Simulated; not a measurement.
An input for the program (CF/CF (chair bilayer)):

```yaml
crystal:
  lattice:
    - [2.5775015636, 0.0, 0.0]
    - [-1.2887507818, 2.2321818324, 0.0]
    - [0.0, 0.0, 41.4]
  atoms:
    - { symbol: C, position: [0.3333333333, 0.6666666667, 0.4351258358] }
    - { symbol: C, position: [0.6666666667, 0.3333333333, 0.4232116467] }
    - { symbol: F, position: [0.3333333333, 0.6666666667, 0.4680534723] }
    - { symbol: F, position: [0.6666666667, 0.3333333333, 0.3902764968] }
    - { symbol: C, position: [0.3333333333, 0.6666666667, 0.5767883533] }
    - { symbol: C, position: [0.6666666667, 0.3333333333, 0.5648741642] }
    - { symbol: F, position: [0.3333333333, 0.6666666667, 0.6097235032] }
    - { symbol: F, position: [0.6666666667, 0.3333333333, 0.5319465277] }
  periodic: [true, true, false]
kpoints:
  mp_grid: { grid: [6, 6, 1] }
  band_path:
    path: [[0.0, 0.0, 0.0], [0.5, 0.0, 0.0], [0.3333333333, 0.3333333333, 0.0]]
    npoints: 1
hamiltonian:
  xc: hse06
  pseudopotentials: { kind: paw, paw: { folder: soft_1 } }
scf:
  occupations: { method: fixed }
  n_extra_bands: 6
output:
  eigenvalues: true
```

```sh
dft run input.yaml --threads 4 --pin off --max-ram 17510MiB --backend cpu --events-out ev --progress --plain --runs-dir out
```

Question: How long will it take on 4 threads of Arm Neoverse V2, shared host, and how much memory?

It took 31 s; on shared hardware allow 16 s to 62 s. Peak host memory was 2.4 GiB. The sizes that set the cost: 4765 plane waves a state, 7 irreducible k points and 15 SCF cycles.

Exact exchange couples every pair of k points and filled bands, so it costs far more than a semilocal run.

[Paths, hosts, dates, memory and timing lines, banners, echoed tables and standing remarks are left out of the program output.]

[Logs are printed without paths, hosts, clocks, repeated set-up lines and the standing remarks that a program may print on its own settings, such as how far it seeks lower states.]

[Runs of the session that timed out or met a known fault of the program may be left out.]

[Cells called generated may have been cut or substituted from an entry of the Crystallography Open Database or the Materials Project.]

[Hosts, paths, dates, database ids (printed as entryN), source tags and the programs' standing remarks are cut or masked in the printed files.]
